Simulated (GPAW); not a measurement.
## Li K-edge XANES of Li2MnO2 (P-3m1)

What does one-electron theory with a core hole give for the Li K edge of Li2MnO2 (P-3m1)?

Method: X-ray absorption from dipole matrix elements to empty bands, plane-wave PAW LDA+U, in GPAW 26.7.0.

## (1) Set-up

It takes space group P-3m1 (No. 164, trigonal). Conventional cell: a = 3.195 Å, b = 3.195 Å, c = 5.303 Å, α = 90.00°, β = 90.00°, γ = 120.00°. Mn has 6 O at 2.27 Å nearest. Nearest to O lie 4 Li at 1.91 to 1.99 Å and 3 Mn at 2.27 Å. Nearest to Li lie 4 O at 1.91 to 1.99 Å. Farther neighbours and most contacts between anions are not listed.

## (2) Ground state of the crystal

The ground state comes first: it tells whether the system has a gap, which decides how the excited electron is treated.

The input, scf.py:

```python
import numpy as np
from ase import Atoms
from ase.parallel import parprint, paropen
from gpaw import GPAW, PW, FermiDirac, Mixer, MixerDif, setup_paths
from gpaw.test import gen
setup_paths.insert(0, '.')
gen('Li', name='nch1s', xcname='LDA', corehole=(1, 0, 0), write_xml=True)
from gpaw.mpi import world
world.barrier()

atoms = Atoms('MnO2Li2',
    cell=[[3.195, 0, 0],
     [-1.5975, 2.76695117, 0],
     [0, 0, 5.303]],
    scaled_positions=[[0, 0, 0],
     [0.66666667, 0.33333333, 0.751],
     [0.33333333, 0.66666667, 0.249],
     [0.33333333, 0.66666667, 0.609],
     [0.66666667, 0.33333333, 0.391]],
    magmoms=[4.0, 0.0, 0.0, 0.0, 0.0],
    pbc=True)
atoms.calc = calc = GPAW(legacy_gpaw=True, mode=PW(500), xc='LDA', setups={'Mn': ':d,4', 3: 'nch1s'},
    kpts={'size': (9, 9, 5), 'gamma': True}, occupations=FermiDirac(0.05),
    charge=0, mixer=MixerDif(0.05, 8, 50), maxiter=150,
    convergence={'density': 0.0001}, txt='scf.txt')
energy = atoms.get_potential_energy() + calc.get_reference_energy()
ef = calc.get_fermi_level()
out = dict(energy=energy, fermi=ef, forces=atoms.get_forces().tolist(), magmoms=atoms.get_magnetic_moments().tolist())
parprint(f'all-electron energy {energy:.4f} eV, Fermi level {ef:.4f} eV')
ev = np.array([[calc.get_eigenvalues(k, s) for k in range(len(calc.get_ibz_k_points()))] for s in range(calc.get_number_of_spins())])
out['homo'], out['lumo'], out['counts'] = ev[ev < ef].max(), ev[ev > ef].min(), sorted(set((ev < ef).sum((0, 2)).tolist()))
out['filled'] = (ev[:, 0] < ef).sum(1).tolist()
import json
with paropen('out.json', 'w') as f:
    json.dump(out, f)
```

Command:

```sh
$ OMP_NUM_THREADS=1 mpirun -n 4 gpaw python scf.py
```

Numbers of over 12 decimals in the logs are rounded to 6 here.

The log of the run:

```text
Input parameters:
  convergence: {density: 0.0001}
  kpts: {gamma: True,
         size: (9, 9, 5)}
  maxiter: 150
  mixer: {backend: pulay,
          beta: 0.05,
          method: difference,
          nmaxold: 8,
          weight: 50}
  mode: {ecut: 500.0,
         name: pw}
  occupations: {fixmagmom: False,
                name: fermi-dirac,
                width: 0.05}
  setups: {3: nch1s,
           Mn: :d,4}

Initialize ...

[... PAW data sets ...]

Reference energy: -35910.505711  # eV

Spin-polarized calculation.
Initial magnetic moment: 4.000000

[... convergence settings ...]
Symmetries present (total): 2
  [... symmetry matrices ...]

405 k-points: 9 x 9 x 5 Monkhorst-Pack grid
115 k-points in the irreducible part of the Brillouin zone
       k-points in crystal coordinates                weights
   0:     0.00000000    0.00000000    0.00000000          1/405
   1:     0.00000000    0.00000000    0.20000000          2/405
   2:     0.00000000    0.00000000    0.40000000          2/405
   3:     0.00000000    0.11111111   -0.40000000          2/405
   4:     0.00000000    0.11111111   -0.20000000          2/405
   5:     0.00000000    0.11111111    0.00000000          2/405
   6:     0.00000000    0.11111111    0.20000000          2/405
   7:     0.00000000    0.11111111    0.40000000          2/405
   8:     0.00000000    0.22222222   -0.40000000          2/405
   9:     0.00000000    0.22222222   -0.20000000          2/405
          ...
 114:     0.44444444    0.44444444    0.40000000          4/405

Wave functions: Plane wave expansion
  Cutoff energy: 500.000 eV
  Number of coefficients (min, max): 1180, 1204
  Pulay-stress correction: 0.000000 eV/Ang^3 (de/decut=0.000000)
  Using FFTW library
  Wavefunction extrapolation:
    Improved wavefunction reuse through dual PAW basis

Occupation numbers: Fermi-Dirac:
  width: 0.0500  # eV

Eigensolver
   Davidson(niter=2)

Densities:
  Coarse grid: 18*18*28 grid
  Fine grid: 36*36*56 grid
  Total Charge: 0.000000

Density mixing:
  Method: difference
  Backend: pulay
  Linear mixing parameter: 0.05
  old densities: 8
  Width of damping distribution: 1.1
  Damping of long wavelength oscillations: 50

[... Hamiltonian set-up ...]
Number of atoms: 5
Number of atomic orbitals: 29
Number of bands in calculation: 24
Number of valence electrons: 29
Bands to converge: occupied

... initialized

Initializing position-dependent things.

Density initialized from atomic densities
Creating initial wave functions:
  24 bands from LCAO basis set

         Li O

         O  Li

       Mn

Atomic positions and initial magnetic moments

Positions:
   0 Mn     0.000000    0.000000    0.000000    ( 0.0000,  0.0000,  4.0000)
   1 O      1.597500    0.922317    3.982553    ( 0.0000,  0.0000,  0.0000)
   2 O     -0.000000    1.844634    1.320447    ( 0.0000,  0.0000,  0.0000)
   3 Li    -0.000000    1.844634    3.229527    ( 0.0000,  0.0000,  0.0000)
   4 Li     1.597500    0.922317    2.073473    ( 0.0000,  0.0000,  0.0000)

Unit cell:
           periodic     x           y           z      points  spacing
  1. axis:    yes    3.195000    0.000000    0.000000    18     0.1537
  2. axis:    yes   -1.597500    2.766951    0.000000    18     0.1537
  3. axis:    yes    0.000000    0.000000    5.303000    28     0.1894

  Lengths:   3.195000   3.195000   5.303000
  Angles:   90.000000  90.000000 120.000000

Effective grid spacing dv^(1/3) = 0.1729

iter:   1   -34.888230                   +4.0168
iter:   2   -34.723467   -0.88  -0.98    +4.7050
iter:   3   -33.242990   -0.84  -1.02    +4.9486
iter:   4   -33.171023   -2.34  -1.32    +4.9347
iter:   5   -33.255888   -1.86  -1.42    +4.9742
iter:   6   -33.175976   -2.21  -1.83    +4.9846
iter:   7   -33.120513   -2.83  -1.86    +4.9963
iter:   8   -33.107226   -3.17  -2.18    +4.9984
iter:   9   -33.108253c  -3.92  -2.87    +4.9997
iter:  10   -33.107374c  -4.81  -2.80    +5.0002
iter:  11   -33.107283c  -5.12  -3.28    +5.0000
iter:  12   -33.107272c  -6.68  -3.88    +5.0000
iter:  13   -33.107272c  -6.49  -4.19c   +5.0000
iter:  14   -33.107271c  -7.68c -4.13c   +5.0000

Converged after 14 iterations.

Dipole moment: (0.000859, -0.000496, -0.000278) |e|*Ang

Total magnetic moment: (0.000000, 0.000000, 4.999998)
Local magnetic moments:
   0 Mn ( 0.000000,  0.000000,  4.480779)
   1 O  ( 0.000000,  0.000000,  0.067789)
   2 O  ( 0.000000,  0.000000,  0.067937)
   3 Li ( 0.000000,  0.000000,  0.007790)
   4 Li ( 0.000000,  0.000000,  0.005652)

Energy contributions relative to reference atoms: (reference = -35910.505711)

Kinetic:        +37.302907
Potential:      -30.782934
External:        +0.000000
XC:             -39.721212
Entropy (-ST):   -0.000000
Local:           +0.093969
SIC:             +0.000000
--------------------------
Free energy:    -33.107271
Extrapolated:   -33.107271

Spin contamination: 0.000067 electrons
Showing only first 2 kpts
                      Up                     Down
 Kpt  Band  Eigenvalues  Occupancy  Eigenvalues  Occupancy
  0    12      2.31130    1.00000      7.11998    0.00000
  0    13      2.52740    1.00000      8.54791    0.00000
  0    14      2.52742    1.00000      8.85484    0.00000
  0    15      3.76349    1.00000      8.85484    0.00000

  1    12      2.08132    1.00000      7.48250    0.00000
  1    13      2.43252    1.00000      8.60019    0.00000
  1    14      2.43254    1.00000      8.83737    0.00000
  1    15      3.85684    1.00000      8.83737    0.00000

Fermi level: 5.19333

Gap: 2.518 eV
Transition (v -> c):
  (s=0, k=2, n=16, [0.00, 0.00, 0.40]) -> (s=0, k=0, n=17, [0.00, 0.00, 0.00])
Direct/indirect transitions are different
Direct gap: 2.745 eV
Transition at: (s=0, k=0, n=16, [0.00, 0.00, 0.00])

Forces in eV/Ang:
  0 Mn    0.00000    0.00000   -0.00822
  1 O     0.00000   -0.00001    0.11305
  2 O     0.00000    0.00000   -0.09674
  3 Li    0.00000    0.00000    0.87597
  4 Li    0.00000   -0.00000   -0.88385
Scalar-relativistic atomic LDA calculation for Li (Lithium, Z=3)
Core hole in 1s state (1s occupation: 2.0)
300 radial gridpoints.
|------------------------------------------------|
|------------------------------------------------|
[... the atom generator's iteration count ...]

Energy contributions:
-------------------------
Kinetic:       +7.239206
XC:            -1.652020
Potential:    -12.922674
-------------------------
Total:         -7.335488

state      eigenvalue         ekin         rmax
-----------------------------------------------
1s^2.0 :    -1.878344     3.502985        0.365
2s^1.0 :    -0.105610     0.233235        3.124
2p^0.0 :    -0.041382     0.137004        3.898
-----------------------------------------------
(units: Bohr and Hartree)

Generating PAW setup
Kinetic energy of the core from tauc = 7.006868
Cutoffs:
rc(s)=2.000
rc(p)=2.000
rc(d)=2.000
rc(vbar)=1.800
rc(comp)=2.000
rc(nct)=2.000

Kinetic energy of the core states: 7.005971
Charge: 0.0
Core electrons: 2.0
Valence electrons: 1.0
Pseudo-core charge: 0.168869
Shape function alpha=2.500
Pseudo-electron charge 1.164086
state    eigenvalue         norm
--------------------------------
2s(1) :    -0.105610     0.995217
*s    :     0.894390
2p(0) :    -0.041382     0.995581
*p    :     0.958618
*d    :     0.000000
--------------------------------

Diagonalizing with gridspacing h=0.050

state   all-electron     PAW
-------------------------------
2s:      -0.105610    -0.105589
2p:      -0.041382    -0.041286
*d:                    0.026692
*f:                    0.061621
-------------------------------
all-electron energy -35943.6130 eV, Fermi level 5.1933 eV
```

Wall time 45 s (4 MPI ranks of Arm Neoverse V1, shared host); peak memory 0.26 GiB; 3 min of CPU time.

The mesh shows a gap of 2.52 eV, so the hole is first treated in a charged cell, without the excited electron.

Site moments (μB): 4.48, 0.07, 0.07, 0.01, 0.01.

## (3) Spectrum without a core hole, Li atom 4

Without a hole the spectrum is the empty density of states of the right symmetry on the absorber, weighted by matrix elements. It needs only the small cell and serves as the baseline. The data set with a hole of occupation 0 only carries the core orbital.

The absorber has 1 O at 1.91 Å and 3 O at 1.99 Å (distorted tetrahedral, site symmetry 3m).

The input, xas.py:

```python
import numpy as np
from ase import Atoms
from ase.parallel import parprint, paropen
from gpaw import GPAW, PW, FermiDirac, Mixer, MixerDif, setup_paths
from gpaw.test import gen
setup_paths.insert(0, '.')
gen('Li', name='nch1s', xcname='LDA', corehole=(1, 0, 0), write_xml=True)
from gpaw.mpi import world
world.barrier()

atoms = Atoms('MnO2Li2',
    cell=[[3.195, 0, 0],
     [-1.5975, 2.76695117, 0],
     [0, 0, 5.303]],
    scaled_positions=[[0, 0, 0],
     [0.66666667, 0.33333333, 0.751],
     [0.33333333, 0.66666667, 0.249],
     [0.33333333, 0.66666667, 0.609],
     [0.66666667, 0.33333333, 0.391]],
    magmoms=[4.0, 0.0, 0.0, 0.0, 0.0],
    pbc=True)
atoms.calc = calc = GPAW(legacy_gpaw=True, mode=PW(500), xc='LDA', setups={'Mn': ':d,4', 3: 'nch1s'},
    kpts={'size': (9, 9, 5), 'gamma': True}, occupations=FermiDirac(0.02),
    charge=0, mixer=MixerDif(0.05, 8, 50), maxiter=150,
    convergence={'density': 0.0001}, txt='scf.txt')
energy = atoms.get_potential_energy() + calc.get_reference_energy()
ef = calc.get_fermi_level()
out = dict(energy=energy, fermi=ef, forces=atoms.get_forces().tolist(), magmoms=atoms.get_magnetic_moments().tolist())
parprint(f'all-electron energy {energy:.4f} eV, Fermi level {ef:.4f} eV')
ev = np.array([[calc.get_eigenvalues(k, s) for k in range(len(calc.get_ibz_k_points()))] for s in range(calc.get_number_of_spins())])
out['homo'], out['lumo'], out['counts'] = ev[ev < ef].max(), ev[ev > ef].min(), sorted(set((ev < ef).sum((0, 2)).tolist()))
out['filled'] = (ev[:, 0] < ef).sum(1).tolist()

from ase.units import Ha
from gpaw.xas import dipole_matrix_elements
nb = int(calc.get_number_of_electrons() / 2) + 36
top = nb
nscf = calc.fixed_density(kpts={'size': (5, 5, 3), 'gamma': True},
    convergence={'eigenstates': 1.0}, txt='nscf.txt')
nscf.diagonalize_full_hamiltonian(nbands=nb)
cell = atoms.cell.array
ops = [cell.T @ U.T @ np.linalg.inv(cell.T) for U in nscf.wfs.kd.symmetry.op_scc]
filled = [17, 12]  # bands filled in the ground state, by spin
E = np.arange(-25, 34, 0.1)
fwhm = np.interp(E, [4, 25], [0.9, 3.5])
Y, X, zero, highest = 0, 0, 1e9, 1e9
for spin in range(nscf.get_number_of_spins()):
    wfs = nscf.wfs
    A = dipole_matrix_elements(wfs.setups[3])
    eps = np.zeros((wfs.kd.nibzkpts, nb))
    d = np.zeros((3, A.shape[1], wfs.kd.nibzkpts, nb), complex)
    for kpt in wfs.kpt_u:
        if kpt.s == spin and 3 in kpt.P_ani:
            eps[kpt.k] = kpt.eps_n * Ha
            d[:, :, kpt.k] = (kpt.weight * wfs.nspins / 2) ** 0.5 * np.inner(A, kpt.P_ani[3])
    world.sum(eps)
    world.sum(d)
    T = np.einsum('amkn,bmkn->abkn', d, d.conj()).real
    T = sum(np.einsum('ai,ijkn,bj->abkn', R, T, R) for R in ops) / len(ops)
    empty = np.ones_like(eps, bool) & (np.arange(nb) >= filled[spin])
    zero, highest = min(zero, eps[empty].min()), min(highest, eps[:, top - 1].min())
    lines = [(eps, T, empty)] if spin == 0 else lines + [(eps, T, empty)]
for eps, T, empty in lines:
    f = np.einsum('aakn->akn', T).reshape(3, -1)
    x = eps.ravel() - zero
    w = np.interp(x, E, fwhm) / 2.35482
    g = np.exp(-0.5 * ((E[:, None] - x) / w) ** 2) / (w * (2 * np.pi) ** 0.5)
    Y = Y + (f * empty.ravel()) @ g.T
    X = X + (f * ~empty.ravel()) @ g.T
out.update(E=E.round(2).tolist(), xas=Y.tolist(), xes=X.tolist(), zero=zero, valid=highest - zero, nk=len(eps), nb=nb)
for i in range(0, len(E), 10):
    parprint(f'{E[i]:7.2f}', *(f'{v:10.3e}' for v in Y[:, i]))
import json
with paropen('out.json', 'w') as f:
    json.dump(out, f)
```

Command:

```sh
$ OMP_NUM_THREADS=1 mpirun -n 4 gpaw python xas.py
```

The log of the run:

```text
Input parameters:
  convergence: {density: 0.0001}
  kpts: {gamma: True,
         size: (9, 9, 5)}
  maxiter: 150
  mixer: {backend: pulay,
          beta: 0.05,
          method: difference,
          nmaxold: 8,
          weight: 50}
  mode: {ecut: 500.0,
         name: pw}
  occupations: {fixmagmom: False,
                name: fermi-dirac,
                width: 0.02}
  setups: {3: nch1s,
           Mn: :d,4}

[...]
2s:      -0.105610    -0.105589
2p:      -0.041382    -0.041286
*d:                    0.026692
*f:                    0.061621
-------------------------------
all-electron energy -35943.6130 eV, Fermi level 5.0996 eV
 -25.00 9.236e-251 9.236e-251 1.503e-250
 -24.00 5.523e-241 5.523e-241 8.909e-241
 -23.00 2.107e-231 2.107e-231 3.361e-231
 -22.00 5.131e-222 5.131e-222 8.080e-222
[...]
32.00  2.578e-03  2.578e-03  2.520e-03
  33.00  2.264e-03  2.264e-03  2.334e-03
[key lines of the parts left out:]
Converged after 14 iterations.
Dipole moment: (0.000859, -0.000496, -0.000278) |e|*Ang
Free energy:    -33.107271
Fermi level: 5.09957
```

It took 1.8 min on 4 MPI ranks; peak memory 0.45 GiB; 7.2 min of CPU time.

The Li K spectrum, Li atom 4, no core hole (energy from the lowest empty level; intensity scaled to a mean of 1 over the first 20 eV; polarised curves are means over the symmetry-equivalent atoms):

```csv
E (eV),isotropic,ε ⊥ c,ε ∥ c
-2.0,0.00,0.00,0.00
-1.0,0.00,0.00,0.00
0.0,0.00,0.00,0.00
1.0,0.09,0.08,0.12
2.0,0.32,0.30,0.36
3.0,0.59,0.67,0.43
4.0,0.53,0.67,0.26
5.0,0.43,0.49,0.32
6.0,0.52,0.37,0.82
7.0,0.63,0.42,1.05
8.0,1.35,1.54,0.96
9.0,2.84,3.64,1.24
10.0,1.87,2.30,1.00
11.0,0.90,0.92,0.85
12.0,0.94,0.65,1.51
13.0,1.22,0.66,2.33
14.0,1.28,0.83,2.19
15.0,1.29,1.19,1.49
16.0,1.44,1.53,1.26
17.0,1.34,1.34,1.33
18.0,1.06,0.99,1.20
19.0,0.89,0.89,0.90
20.0,0.84,0.89,0.73
21.0,0.87,0.92,0.78
22.0,0.91,0.92,0.87
23.0,0.89,0.88,0.91
24.0,0.84,0.82,0.88
25.0,0.76,0.74,0.78
26.0,0.68,0.68,0.67
27.0,0.62,0.64,0.58
28.0,0.57,0.60,0.51
29.0,0.51,0.54,0.44
30.0,0.44,0.46,0.38
31.0,0.38,0.39,0.35
32.0,0.33,0.34,0.33
```

Main maxima below 24 eV (height): 3.4 eV (0.67), 9.1 eV (2.86), 16.2 eV (1.45) and 22.1 eV (0.91). A K edge sees empty p states on the absorber.

The same matrix elements for filled bands give the Li K emission of Li atom 4 (ground-state approximation; energy from the lowest empty level, largest value 1):

```
E (eV)  emission
-24.00      0.00
-23.25      0.00
-22.50      0.00
-21.75      0.00
-21.00      0.00
-20.25      0.01
-19.50      0.23
-18.75      0.28
-18.00      0.01
-17.25      0.00
-16.50      0.00
-15.75      0.00
-15.00      0.00
-14.25      0.00
-13.50      0.00
-12.75      0.00
-12.00      0.00
-11.25      0.00
-10.50      0.00
 -9.75      0.00
 -9.00      0.00
 -8.25      0.05
 -7.50      0.35
 -6.75      0.82
 -6.00      0.58
 -5.25      0.92
 -4.50      0.72
 -3.75      0.19
 -3.00      0.32
 -2.25      0.09
 -1.50      0.00
 -0.75      0.00
  0.00      0.00
  0.75      0.00
  1.50      0.00
  2.25      0.00
  3.00      0.00
```

Emission maxima: -19.0 eV (0.37), -6.6 eV (0.83), -5.0 eV (1.00) and -3.0 eV (0.32).

## (4) Supercell without a hole, the energy reference

The photon energy needs a difference of total energies, so the cell and mesh of the coming hole run are first run without a hole.

Changes to scf.py since step 2:

```diff
@@ -10,15 +10,30 @@
 
-atoms = Atoms('MnO2Li2',
-    cell=[[3.195, 0, 0],
-     [-1.5975, 2.76695117, 0],
-     [0, 0, 5.303]],
+atoms = Atoms('Mn4O8Li8',
+    cell=[[-1.5975, -2.76695117, -5.303],
+     [1.5975, 2.76695117, -5.303],
+     [6.39, 0, 0]],
     scaled_positions=[[0, 0, 0],
-     [0.66666667, 0.33333333, 0.751],
-     [0.33333333, 0.66666667, 0.249],
-     [0.33333333, 0.66666667, 0.609],
-     [0.66666667, 0.33333333, 0.391]],
-    magmoms=[4.0, 0.0, 0.0, 0.0, 0.0],
+     [0.5, 0.5, 0],
+     [0, 0, 0.5],
+     [0.5, 0.5, 0.5],
+     [0.45783333, 0.79116667, 0.16666667],
+     [0.95783333, 0.29116667, 0.16666667],
+     [0.45783333, 0.79116667, 0.66666667],
+     [0.95783333, 0.29116667, 0.66666667],
+     [0.54216667, 0.20883333, 0.83333333],
+     [0.04216667, 0.70883333, 0.83333333],
+     [0.54216667, 0.20883333, 0.33333333],
+     [0.04216667, 0.70883333, 0.33333333],
+     [0.36216667, 0.02883333, 0.83333333],
+     [0.86216667, 0.52883333, 0.83333333],
+     [0.36216667, 0.02883333, 0.33333333],
+     [0.86216667, 0.52883333, 0.33333333],
+     [0.63783333, 0.97116667, 0.16666667],
+     [0.13783333, 0.47116667, 0.16666667],
+     [0.63783333, 0.97116667, 0.66666667],
+     [0.13783333, 0.47116667, 0.66666667]],
+    magmoms=[4.0, 4.0, 4.0, 4.0, 0.0, 0.0, 0.0, 0.0, 0.0, 0.0, 0.0, 0.0, 0.0, 0.0, 0.0, 0.0, 0.0, 0.0, 0.0, 0.0],
     pbc=True)
-atoms.calc = calc = GPAW(legacy_gpaw=True, mode=PW(500), xc='LDA', setups={'Mn': ':d,4', 3: 'nch1s'},
-    kpts={'size': (9, 9, 5), 'gamma': True}, occupations=FermiDirac(0.05),
+atoms.calc = calc = GPAW(legacy_gpaw=True, mode=PW(500), xc='LDA', setups={'Mn': ':d,4', 12: 'nch1s'},
+    kpts={'size': (3, 3, 3), 'gamma': True}, occupations=FermiDirac(0.02),
     charge=0, mixer=MixerDif(0.05, 8, 50), maxiter=150,
```

Command:

```sh
$ OMP_NUM_THREADS=1 mpirun -n 4 gpaw python scf.py
```

The log of the run:

```text
Input parameters:
  convergence: {density: 0.0001}
  kpts: {gamma: True,
         size: (3, 3, 3)}
  maxiter: 150
  mixer: {backend: pulay,
          beta: 0.05,
          method: difference,
          nmaxold: 8,
          weight: 50}
  mode: {ecut: 500.0,
         name: pw}
  occupations: {fixmagmom: False,
                name: fermi-dirac,
                width: 0.02}
  setups: {12: nch1s,
           Mn: :d,4}

[...]
2s(1) :    -0.105610     0.995217
*s    :     0.894390
2p(0) :    -0.041382     0.995581
*p    :     0.958618
*d    :     0.000000
--------------------------------

Diagonalizing with gridspacing h=0.050

state   all-electron     PAW
-------------------------------
2s:      -0.105610    -0.105589
2p:      -0.041382    -0.041286
*d:                    0.026692
*f:                    0.061621
-------------------------------
all-electron energy -143774.1904 eV, Fermi level 5.0985 eV
[key lines of the parts left out:]
Converged after 18 iterations.
Dipole moment: (-0.003943, -0.002501, -0.000416) |e|*Ang
Free energy:   -132.167579
Fermi level: 5.09849
```

Run time: 2 min. Hardware: 4 MPI ranks; peak memory 0.5 GiB.

Reference energy: -143774.190 eV with the cores included.

[end of part 1 of 3]

[Banner, clock and machine lines of the logs are left out without a mark of their own.]

[Logs are printed without paths, hosts, clocks, repeated set-up lines and the standing remarks that a program may print on its own settings, such as how far it seeks lower states.]

[Hosts, paths, dates, database ids (printed as entryN), source tags and the programs' standing remarks are cut or masked in the printed files.]

[Lists of maxima count a maximum above −3 eV only where it reaches 4 % of the highest in the window and stands out from its surroundings by 2 % of it (1.5 % where it reaches 55 %); shoulders and weaker maxima are passed over, and of the rest the first, up to two pre-edge ones and the few strongest are named.]
